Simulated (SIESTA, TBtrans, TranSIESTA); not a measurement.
# Transport through Ca(111) with the stacking steps - - - -, part 2 of 3

Aim: how much does the transmission of Ca(111) with the stacking steps - - - - hang on the level of theory, and what does each level cost? The current runs along the third cell vector; the first and last atoms are layers of the leads.

SIESTA 5.4.2, TranSIESTA 5.4.2 and TBtrans 5.4.2; PBE, numerical atomic orbitals (DZP), PseudoDojo norm-conserving files converted to PSML; other levels are named step by step (the session's first sound run).

So far. Step 2 (One principal layer of the lead): SIESTA lists orbital radii in bohr. The longest on the lead's atoms, 8.41 bohr, is 4.45 Å, so two such orbitals overlap up to 8.90 Å; the nearest atoms of layers two apart are 12.95 Å apart. The projectors of the pseudopotentials let the Hamiltonian reach a little farther than the overlap. Step 3 (The junction at zero bias, case PBE, DZP): The open region is not held to a fixed charge; it ends 9.4e-4 electron over neutrality, which is small.

### 4. Transmission at zero bias, case PBE, DZP

This step: PBE, numerical atomic orbitals (DZP), PseudoDojo norm-conserving files converted to PSML; open system by non-equilibrium Green functions (TBtrans 5.4.2).

With the Hamiltonian fixed, the transmission follows on an energy grid along the real axis; no further self-consistency is needed.

Input file TBT.fdf:

```
TS.Voltage 0 eV
%block TBT.k
  14 0 0 0.0
  0 14 0 0.0
  0 0 1 0.0
%endblock TBT.k
%block TBT.Contour.line
  from -1.02 eV to 1.02 eV
  delta 0.04 eV
  method mid-rule
%endblock TBT.Contour.line
TBT.T.Bulk true
TBT.DOS.Gf true
TBT.T.Eig 0
TBT.Elecs.Eta 0.0001 eV
%include DEV.fdf
```

Started as:

```sh
$ OMP_NUM_THREADS=1 mpirun -n 4 tbtrans TBT.fdf > dzp.tbt0.out
```

What it wrote:

```text
[set-up: chosen lines alone; mixer, timer, moment and ruler lines and repeats of a warning are left out throughout]
                           *  WELCOME TO TBtrans  *
reinit: Reading from file TBT.fdf
reinit: System Label: DEV
tbt: Number of transport k-points = 100
tbt: Electronic temperature (reference)             =  300.0000 K
tbt: No applied bias
tbt:           >> Electrodes <<
tbt: >> Left
tbt:   Chemical shift                               =    0.000000 eV
tbt:   Electronic temperature                       =  300.000000 K
tbt:   Electrode self-energy imaginary Eta          =  0.1000E-03 eV
tbt: >> Right
tbt:   Chemical shift                               =    0.000000 eV
tbt:   Electronic temperature                       =  300.000000 K
tbt:   Electrode self-energy imaginary Eta          =  0.1000E-03 eV
ts:              >> TBtrans contour <<
 Left principal cell is perfect!
 Right principal cell is perfect!
Region (11): [A]-device
  [ 4 -- 14 ]
  [ 1 -- 3 ]
  [ 4 -- 5 ]
  [ 15 -- 17 ]
  [ 13 -- 14 ]
Region (6): [TRI] device region
tbt: [memory] sum of electrode and sparse: 1.083 MB
tbt: Estimated file size of DEV.TBT.nc: 3.042 MB
[...]
Currents (ensure entire Fermi function window):
Left -> Right, V [V] / I [A]:  0.00000     V /  0.00000     A
Left -> Right, V [V] / P [W]:  0.00000     V /  0.00000     W
```

Run time: 14 s. Hardware: 4 MPI ranks of Intel Xeon Platinum 8259CL at 2.50GHz (Skylake/Cascade Lake), shared host; peak memory 0.17 GiB.

This step gave:

* transmission at the Fermi level: 1.109
* open channels of the lead: 1.198
* conductance: 1.116 G₀
* conductance per area: 6.55e14 S/m²

One spin. The transmission by energy, zero at the Fermi level:

energy (eV), transmission and a bar from the least value:
```
   -1.000       0.99 ################
   -0.960       0.99 ################
   -0.880       1.01 ##################
   -0.840       1.07 ######################
   -0.800       0.95 #############
   -0.720       1.04 ###################
   -0.680       1.07 ######################
   -0.640       1.07 ######################
   -0.600       1.13 ##########################
   -0.560       1.07 ######################
   -0.520       1.06 #####################
   -0.440       1.05 ####################
   -0.400       1.03 ###################
   -0.360       1.07 ######################
   -0.280       1.04 ###################
   -0.240       1.01 #################
   -0.200       0.99 ################
   -0.120       1.05 ####################
   -0.080       1.05 ####################
   -0.040       1.11 #########################
    0.000       1.11 #########################
    0.040       1.17 #############################
    0.080       1.10 #########################
    0.120       1.09 ########################
    0.200       0.97 ##############
    0.240       0.96 #############
    0.280       0.94 ############
    0.360       0.92 ###########
    0.400       0.90 #########
    0.440       0.93 ###########
    0.520       0.78 
    0.560       0.85 #####
    0.640       0.91 #########
    0.680       0.97 ##############
    0.720       1.10 ########################
    0.800       1.11 #########################
    0.840       1.10 ########################
    0.880       1.16 ############################
    0.920       1.17 ##############################
    0.960       1.15 ############################
    1.000       1.14 ############################
```

At the mean Fermi level; k in fractions of b1, b2. Transmission by k, the first 40 of 100 rows:

```csv
k1,k2,weight,t
-0.4286,1.58e-17,0.0102,1.791
-0.3571,9.60e-18,0.0102,0.9998
-0.2857,-7.14e-18,0.0102,7.51e-8
-0.2143,7.89e-18,0.0102,0.9999
-0.1429,-3.57e-18,0.0102,0.9999
-0.07143,-1.79e-18,0.0102,0.9999
0,0,0.005102,0.9999
0.5,-7.74e-18,0.005102,1.775
-0.4286,0.07143,0.0102,1.833
-0.3571,0.07143,0.0102,0.9989
-0.2857,0.07143,0.0102,0.9996
-0.2143,0.07143,0.0102,5.16e-6
-0.1429,0.07143,0.0102,0.9999
-0.07143,0.07143,0.0102,0.9999
0,0.07143,0.0102,0.9999
0.07143,0.07143,0.0102,0.9999
0.1429,0.07143,0.0102,0.9999
0.2143,0.07143,0.0102,0.9999
0.2857,0.07143,0.0102,5.15e-6
0.3571,0.07143,0.0102,0.9996
0.4286,0.07143,0.0102,0.9989
0.5,0.07143,0.0102,1.833
-0.4286,0.1429,0.0102,1.844
-0.3571,0.1429,0.0102,1.564
-0.2857,0.1429,0.0102,0.9998
-0.2143,0.1429,0.0102,0.9988
-0.1429,0.1429,0.0102,0.9978
-0.07143,0.1429,0.0102,0.9999
0,0.1429,0.0102,0.9999
0.07143,0.1429,0.0102,0.9999
0.1429,0.1429,0.0102,0.9999
0.2143,0.1429,0.0102,0.9999
0.2857,0.1429,0.0102,0.9978
0.3571,0.1429,0.0102,0.9988
0.4286,0.1429,0.0102,0.9998
0.5,0.1429,0.0102,1.564
-0.4286,0.2143,0.0102,1.641
-0.3571,0.2143,0.0102,1.641
-0.2857,0.2143,0.0102,0.9939
-0.2143,0.2143,0.0102,0.9998
```

Mulliken DOS an atom, one spin over height of the atomic layer and energy from the Fermi level.

Ten even steps from '0' (0.243 states/eV) to '9' (0.491 states/eV), each cell a mean:
```
62223222357
85555545669
61222221335
85675765679
52312132347
53325233425
52334332423
20222220113
66442446455
53434343434
42322232234
21222221223
32222222222
22333332223
22211122222
43445453323
22222222232
33322222333
10000000001
11100000111
11000000111
00000000000
```
Columns: height of the atomic layer (Å) from 11.2 to 43.0; rows upwards: energy from the Fermi level (eV) from -1 to 1.

One spin. Open channels of the lead against energy, zero at the Fermi level:

```csv
energy (eV),open channels of the lead
-1.000,0.994
-0.920,0.984
-0.800,0.955
-0.720,1.05
-0.600,1.14
-0.520,1.08
-0.440,1.11
-0.320,1.08
-0.240,1.11
-0.160,1.17
-0.040,1.20
0.000,1.20
0.040,1.26
0.160,1.12
0.240,1.12
0.320,1.06
0.440,1.15
0.520,0.984
0.600,1.11
0.720,1.35
0.800,1.29
0.920,1.41
1.000,1.29
```

One spin; device region. The density of states, device by energy, zero at the Fermi level; read off at these points:

energy (eV), density of states, device (states/eV) and a bar from the least value:
```
   -1.000       2.74 #
   -0.960       2.67 
   -0.880       2.62 
   -0.840       3.68 ###########
   -0.800       2.65 
   -0.720       2.88 ###
   -0.680       2.90 ###
   -0.640       2.81 ##
   -0.560       3.32 ########
   -0.520       3.35 ########
   -0.440       4.33 ##################
   -0.400       3.40 ########
   -0.360       3.36 ########
   -0.280       3.64 ###########
   -0.240       3.51 ##########
   -0.200       3.39 ########
   -0.120       3.25 #######
   -0.080       3.15 ######
   -0.040       3.50 #########
    0.000       3.33 ########
    0.040       3.72 ############
    0.080       3.31 #######
    0.120       3.51 ##########
    0.160       4.23 #################
    0.200       3.58 ##########
    0.240       4.84 ########################
    0.280       3.38 ########
    0.360       3.14 ######
    0.400       3.67 ###########
    0.440       3.67 ###########
    0.520       3.47 #########
    0.560       4.20 #################
    0.640       3.47 #########
    0.680       5.40 ##############################
    0.720       4.14 ################
    0.800       3.48 #########
    0.840       3.76 ############
    0.880       4.85 ########################
    0.960       3.66 ###########
    1.000       3.66 ###########
```

The conductance is 1.12 G0. By hand: With G0 = 2e²/h = 77.48 µS, G = 1.12 × 77.48 µS = 86.5 µS, a resistance of 11.6 kΩ a cell. Per area that is a resistance of 0.00153 Ω µm², or 0.114 fΩ m² once the contact resistance of the lead's 1.206 channels (thermal mean) is taken off.

### 5. The junction at zero bias

This step: PBE, numerical atomic orbitals (SZ), PseudoDojo norm-conserving files converted to PSML; open system by non-equilibrium Green functions (TranSIESTA 5.4.2).

Changed here: basis SZ. A smaller basis is cheaper as a rule and a larger one more complete; the conductance shows what that is worth. The electrode was run again at this level first.

Input file DEV.fdf:

```
SystemLabel DEV
NumberOfAtoms 17
NumberOfSpecies 1
%block ChemicalSpeciesLabel
  1 20 Ca
%endblock ChemicalSpeciesLabel
LatticeConstant 1.0 Ang
%block LatticeVectors
  3.903229 0.000000 0.000000
  1.951615 3.380296 0.000000
  0.000000 0.000000 54.178549
%endblock LatticeVectors
AtomicCoordinatesFormat Ang
%block AtomicCoordinatesAndAtomicSpecies
  0.000000 0.000000 1.593487 1
  1.951615 1.126765 4.780460 1
  3.903229 2.253531 7.967434 1
  0.000000 0.000000 11.154407 1
  1.951615 1.126765 14.341381 1
  3.903229 2.253531 17.528354 1
  1.951615 1.126765 20.715328 1
  0.000000 0.000000 23.902301 1
  3.903229 2.253531 27.089275 1
  1.951615 1.126765 30.276248 1
  3.903229 2.253531 33.463222 1
  0.000000 0.000000 36.650195 1
  1.951615 1.126765 39.837169 1
  3.903229 2.253531 43.024142 1
  0.000000 0.000000 46.211116 1
  1.951615 1.126765 49.398089 1
  3.903229 2.253531 52.585063 1
%endblock AtomicCoordinatesAndAtomicSpecies
XC.Functional GGA
XC.Authors PBE
PAO.BasisSize SZ
PAO.EnergyShift 0.01 Ry
PAO.SplitNorm 0.15
Mesh.Cutoff 300 Ry
ElectronicTemperature 300 K
Spin non-polarized
MaxSCFIterations 200
SCF.MustConverge true
SCF.DM.Tolerance 0.002
SCF.H.Tolerance 0.03 eV
TS.SCF.DM.Tolerance 0.0001
TS.SCF.H.Tolerance 2.205e-04 Ry
SCF.Mixer.Method Pulay
SCF.Mixer.Weight 0.05
SCF.Mixer.History 10
WriteMullikenPop 1
%block kgrid.MonkhorstPack
  8 0 0 0.0
  0 8 0 0.0
  0 0 2 0.0
%endblock kgrid.MonkhorstPack
%block TS.Elecs
  Left
  Right
%endblock TS.Elecs
%block TS.Elec.Left
  HS ELEC.TSHS
  chemical-potential Left
  semi-inf-direction -A3
  electrode-position 1
  bulk true
  Eta 0.0001 eV
  Out-of-core true
  tbt.Out-of-core false
%endblock TS.Elec.Left
%block TS.Elec.Right
  HS ELEC.TSHS
  chemical-potential Right
  semi-inf-direction +A3
  electrode-position end -1
  bulk true
  Eta 0.0001 eV
  Out-of-core true
  tbt.Out-of-core false
%endblock TS.Elec.Right
%block TS.ChemPots
  Left
  Right
%endblock TS.ChemPots
%block TS.ChemPot.Left
  mu V/2
  contour.eq
    begin
      C-Left
      T-Left
    end
%endblock TS.ChemPot.Left
%block TS.Contour.C-Left
  part circle
  from -70.0 eV + V/2 to -10 kT + V/2
  points 40
  method g-legendre
%endblock TS.Contour.C-Left
%block TS.Contour.T-Left
  part tail
  from prev to inf
  points 10
  method g-fermi
%endblock TS.Contour.T-Left
%block TS.ChemPot.Right
  mu -V/2
  contour.eq
    begin
      C-Right
      T-Right
    end
%endblock TS.ChemPot.Right
%block TS.Contour.C-Right
  part circle
  from -70.0 eV - V/2 to -10 kT - V/2
  points 40
  method g-legendre
%endblock TS.Contour.C-Right
%block TS.Contour.T-Right
  part tail
  from prev to inf
  points 10
  method g-fermi
%endblock TS.Contour.T-Right
TS.Elecs.Neglect.Principal true
TS.Contours.Eq.Pole 2.5 eV
%block TS.Contours.nEq
  neq
%endblock TS.Contours.nEq
%block TS.Contour.nEq.neq
  part line
  from -|V|/2 - 5 kT to |V|/2 + 5 kT
  delta 0.02 eV
  method mid-rule
%endblock TS.Contour.nEq.neq
Diag.ParallelOverK true
SaveElectrostaticPotential true
DM.UseSaveDM true
SolutionMethod transiesta
TS.Voltage 0 eV
TS.SCF.dQ.Converge false
TS.Contours.nEq.Eta 0.005 eV
```

Started as:

```sh
$ OMP_NUM_THREADS=1 mpirun -n 4 siesta DEV.fdf > sz.scf0.out
```

What it wrote:

```text
[...]
initatomlists: Number of atoms, orbitals, and projectors:     17    85   306
siesta: k-grid: Number of k-points = 77
ts: Voltage                                         =    0.0000 Volts
Attempting to read DM, EDM from TSDE file... Failed...
Attempting to read DM from file... Failed...
InitMesh: MESH = 36 x 36 x 576 = 746496
[...]
iscf     Eharris(eV)        E_KS(eV)     FreeEng(eV)     dDmax    Ef(eV) dHmax(eV)
[...]
ts-scf:   14   -20620.151802   -20620.147651   -20620.147651  0.001176  0.672903  0.073840
ts-q:   110.528    30.534    -0.533    30.534    -0.533 -0.357E-02
ts-scf:   15   -20620.142773   -20620.145221   -20620.145221  0.000676  0.672903  0.019945
ts-q:   110.528    30.534    -0.533    30.534    -0.532 -0.378E-02
ts-scf:   16   -20620.145998   -20620.145610   -20620.145610  0.000108  0.672903  0.004115
ts-q:   110.528    30.534    -0.533    30.534    -0.532 -0.383E-02
ts-scf:   17   -20620.145792   -20620.145701   -20620.145701  0.000025  0.672903  0.000478
[...]
SCF Convergence by DM+H criterion
max |DM_out - DM_in|         :     0.0000252662
max |H_out - H_in|      (eV) :     0.0004781685
     Q(TS) - Q(dev)          :    -0.0038345655
SCF cycle converged after 17 iterations
Total charge                  [Q]  :    169.99617
Excess charge                [dQ]  : -3.83457E-03
siesta:         Total =  -17845.922856
siesta:         Fermi =       0.672903
Job completed
```

It took 22 s on 4 MPI ranks; peak memory 0.78 GiB.

The run finished with changed settings (basis = "SZ"); it serves as a test.

At this level the lead has no channel at the Fermi level, though it is a metal at the first level: this basis is too small to describe it, and what T shows is the broadening's floor.

The two runs compared:

```csv
quantity,this run,sound run,difference
orbitals,85,153,-68
excess charge of the open region (e),-0.00383,9.390e-4,-0.00477
```

### 6. Transmission at zero bias

This step: PBE, numerical atomic orbitals (SZ), PseudoDojo norm-conserving files converted to PSML; open system by non-equilibrium Green functions (TBtrans 5.4.2).

TBT.fdf is that of step 4.

Started as:

```sh
$ OMP_NUM_THREADS=1 mpirun -n 4 tbtrans TBT.fdf > sz.tbt0.out
```

What it wrote:

```text
[set-up: chosen lines alone; mixer, timer, moment and ruler lines and repeats of a warning are left out throughout]
                           *  WELCOME TO TBtrans  *
reinit: Reading from file TBT.fdf
reinit: System Label: DEV
tbt: Number of transport k-points = 100
tbt: Electronic temperature (reference)             =  300.0000 K
tbt: No applied bias
tbt:           >> Electrodes <<
tbt: >> Left
tbt:   Chemical shift                               =    0.000000 eV
tbt:   Electronic temperature                       =  300.000000 K
tbt:   Electrode self-energy imaginary Eta          =  0.1000E-03 eV
tbt: >> Right
tbt:   Chemical shift                               =    0.000000 eV
tbt:   Electronic temperature                       =  300.000000 K
tbt:   Electrode self-energy imaginary Eta          =  0.1000E-03 eV
ts:              >> TBtrans contour <<
 Left principal cell is perfect!
 Right principal cell is perfect!
Region (11): [A]-device
  [ 4 -- 14 ]
  [ 1 -- 3 ]
  [ 4 -- 5 ]
  [ 15 -- 17 ]
  [ 13 -- 14 ]
Region (7): [TRI] device region
tbt: [memory] sum of electrode and sparse: 120.664 kB
tbt: Estimated file size of DEV.TBT.nc: 1.719 MB
[...]
Currents (ensure entire Fermi function window):
Left -> Right, V [V] / I [A]:  0.00000     V /  0.00000     A
Left -> Right, V [V] / P [W]:  0.00000     V /  0.00000     W
```

Run time: 3.6 s. Hardware: 4 MPI ranks; peak memory 0.18 GiB.

The run finished with changed settings (basis = "SZ"); it serves as a test.

At this level the lead has no channel at the Fermi level, though it is a metal at the first level: this basis is too small to describe it, and what T shows is the broadening's floor.

### 7. The junction at zero bias, case energy shift 0.02 Ry

This step: PBE, numerical atomic orbitals (DZP), PseudoDojo norm-conserving files converted to PSML; open system by non-equilibrium Green functions (TranSIESTA 5.4.2).

Changed here: energy shift 0.02 Ry. The energy shift sets how far the orbitals reach: a smaller one gives longer tails, which matter for tunnelling. The electrode was run again at this level first.

DEV.fdf: that of step 5 with these lines changed.

```diff
@@ -34,4 +34,4 @@
 XC.Authors PBE
-PAO.BasisSize SZ
-PAO.EnergyShift 0.01 Ry
+PAO.BasisSize DZP
+PAO.EnergyShift 0.02 Ry
 PAO.SplitNorm 0.15
```

Started as:

```sh
$ OMP_NUM_THREADS=1 mpirun -n 4 siesta DEV.fdf > short.scf0.out
```

What it wrote:

```text
[...]
initatomlists: Number of atoms, orbitals, and projectors:     17   153   306
siesta: k-grid: Number of k-points = 77
ts: Voltage                                         =    0.0000 Volts
Attempting to read DM, EDM from TSDE file... Failed...
Attempting to read DM from file... Failed...
InitMesh: MESH = 36 x 36 x 576 = 746496
[...]
iscf     Eharris(eV)        E_KS(eV)     FreeEng(eV)     dDmax    Ef(eV) dHmax(eV)
[...]
ts-scf:    8   -20541.976001   -20541.977009   -20541.977009  0.000143 -2.989153  0.006352
[...]
ts-scf:   10   -20541.975511   -20541.975461   -20541.975461  0.000063 -2.989153  0.003238
ts-q:   109.694    29.692     0.308    29.692     0.308  0.158E-02
ts-scf:   11   -20541.975551   -20541.975502   -20541.975502  0.000025 -2.989153  0.002096
[...]
SCF Convergence by DM+H criterion
max |DM_out - DM_in|         :     0.0000254083
max |H_out - H_in|      (eV) :     0.0020956597
     Q(TS) - Q(dev)          :     0.0015750853
SCF cycle converged after 11 iterations
Total charge                  [Q]  :    170.00158
Excess charge                [dQ]  :  1.57509E-03
siesta:         Total =  -17875.498067
siesta:         Fermi =      -2.989153
Job completed
```

The job ended after 49 s (4 MPI ranks; peak memory 0.87 GiB).

The open region is not held to a fixed charge; it ends 0.0016 electron over neutrality, which is small.

### 8. Transmission at zero bias, case energy shift 0.02 Ry

This step: PBE, numerical atomic orbitals (DZP), PseudoDojo norm-conserving files converted to PSML; open system by non-equilibrium Green functions (TBtrans 5.4.2).

TBT.fdf is that of step 6.

Started as:

```sh
$ OMP_NUM_THREADS=1 mpirun -n 4 tbtrans TBT.fdf > short.tbt0.out
```

What it wrote:

```text
[set-up: chosen lines alone; mixer, timer, moment and ruler lines and repeats of a warning are left out throughout]
                           *  WELCOME TO TBtrans  *
reinit: Reading from file TBT.fdf
reinit: System Label: DEV
tbt: Number of transport k-points = 100
tbt: Electronic temperature (reference)             =  300.0000 K
tbt: No applied bias
tbt:           >> Electrodes <<
tbt: >> Left
tbt:   Chemical shift                               =    0.000000 eV
tbt:   Electronic temperature                       =  300.000000 K
[...]
tbt:   Electronic temperature                       =  300.000000 K
tbt:   Electrode self-energy imaginary Eta          =  0.1000E-03 eV
ts:              >> TBtrans contour <<
 Left principal cell is perfect!
 Right principal cell is perfect!
Region (11): [A]-device
  [ 4 -- 14 ]
  [ 1 -- 3 ]
  [ 4 -- 5 ]
  [ 15 -- 17 ]
  [ 13 -- 14 ]
Region (6): [TRI] device region
tbt: [memory] sum of electrode and sparse: 966.258 kB
tbt: Estimated file size of DEV.TBT.nc: 3.041 MB
[...]
Currents (ensure entire Fermi function window):
Left -> Right, V [V] / I [A]:  0.00000     V /  0.00000     A
Left -> Right, V [V] / P [W]:  0.00000     V /  0.00000     W
```

It took 13 s on 4 MPI ranks; peak memory 0.18 GiB.

One spin. The transmission by energy, zero at the Fermi level:

```csv
energy (eV),transmission
-1.000,0.955
-0.960,0.956
-0.880,1.00
-0.840,1.03
-0.800,0.952
-0.720,1.07
-0.680,1.07
-0.640,1.07
-0.600,1.13
-0.560,1.07
-0.520,1.07
-0.480,1.14
-0.440,1.05
-0.400,1.10
-0.360,1.10
-0.320,1.16
-0.280,1.12
-0.240,1.02
-0.200,1.11
-0.120,1.11
-0.080,1.12
-0.040,1.13
0.000,1.19
0.040,1.18
0.080,1.11
0.120,1.10
0.200,0.982
0.240,0.969
0.280,0.931
0.360,0.899
0.400,0.895
0.440,0.901
0.520,0.802
0.560,0.836
0.640,0.854
0.680,0.883
0.720,0.934
0.800,0.984
0.840,1.02
0.880,1.06
0.960,1.09
1.000,1.10
```

The conductance is 1.16 G0, 4.0 % over that of the case PBE, DZP. Per area that is a resistance of 0.00147 Ω µm², or 0.0867 fΩ m² once the contact resistance of the lead's 1.233 channels (thermal mean) is taken off.

(Continued in part 3 of 3.)

[Logs are printed without paths, hosts, clocks, repeated set-up lines and the standing remarks that a program may print on its own settings, such as how far it seeks lower states.]

[Hosts, paths, dates, database ids (printed as entryN), source tags and the programs' standing remarks are cut or masked in the printed files.]

[The hand estimate by Mott's formula is printed only where it lies within 25 % of the full integral.]
